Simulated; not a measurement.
Entries from a set of simulations; values are calculated unless marked as measured.

**Simulated STM of Ir(310)**

The cell holds 15 atoms: 15 Ir. Its edges and angles: a = 3.840 Å, b = 6.072 Å, c = 25.500 Å, α = 90.0°, β = 90.0°, γ = 90.0°. Vacuum lies along c.

```yaml
method: plane-wave DFT, PBE, built-in PAW; Tersoff-Hamann images (and 3 further levels or steps)
program: unnamed code
settings_of_one_run: cutoff 420 eV, 16×10×1 k-mesh, Fermi-Dirac occupations, smearing width 0.05 eV, surface Ir(310), biases (-0.05, -0.4, -1.2, 0.05, 0.4, 1.2) V, heights (2.5, 4) Å
cost: 6 runs, 37 min in all on 4 threads of Arm Neoverse V1, shared host (the runs of this entry)
notes: The program’s warnings: xc potential rough in thin density. Windows of 0.1 eV or less hold few states of the mesh, so their images are sensitive to sampling. The in-plane cell was held at the value typed in, not relaxed. Spin-orbit coupling is left out, which matters for the bands of elements this heavy.
work_function: 5.16 eV
filled_states_sample_bias_minus_0p05_v_setpoint_the_mean_density_at_2p5_a: corrugation 1.3 Å, highest over Ir
filled_states_sample_bias_minus_0p05_v_setpoint_the_mean_density_at_4_a: corrugation 0.69 Å, highest over Ir
filled_states_sample_bias_minus_0p4_v_setpoint_the_mean_density_at_2p5_a: corrugation 1.4 Å, highest over Ir
filled_states_sample_bias_minus_0p4_v_setpoint_the_mean_density_at_4_a: corrugation 0.74 Å, highest over Ir
filled_states_sample_bias_minus_1p2_v_setpoint_the_mean_density_at_2p5_a: corrugation 1.1 Å, highest over Ir
filled_states_sample_bias_minus_1p2_v_setpoint_the_mean_density_at_4_a: corrugation 0.64 Å, highest over Ir
empty_states_sample_bias_plus_0p05_v_setpoint_the_mean_density_at_2p5_a: corrugation 1.0 Å, highest over Ir
empty_states_sample_bias_plus_0p05_v_setpoint_the_mean_density_at_4_a: corrugation 0.50 Å, highest over Ir
empty_states_sample_bias_plus_0p4_v_setpoint_the_mean_density_at_2p5_a: corrugation 1.1 Å, highest over Ir
empty_states_sample_bias_plus_0p4_v_setpoint_the_mean_density_at_4_a: corrugation 0.65 Å, highest over Ir
empty_states_sample_bias_plus_1p2_v_setpoint_the_mean_density_at_2p5_a: corrugation 1.2 Å, highest over Ir
empty_states_sample_bias_plus_1p2_v_setpoint_the_mean_density_at_4_a: corrugation 0.69 Å, highest over Ir
```

The bright spots lie over Ir in the filled states and over Ir in the empty states, with corrugations from 0.50 to 1.4 Å. Between 3 and 5 Å the density falls as exp(−2κz) with κ from 1.16 to 1.29 Å⁻¹, so the current drops by a factor of 10 to 13 per ångström.

[Logs are printed without paths, hosts, clocks, repeated set-up lines and the standing remarks that a program may print on its own settings, such as how far it seeks lower states.]

[Hosts, paths, dates, database ids (printed as entryN), source tags and the programs' standing remarks are cut or masked in the printed files.]
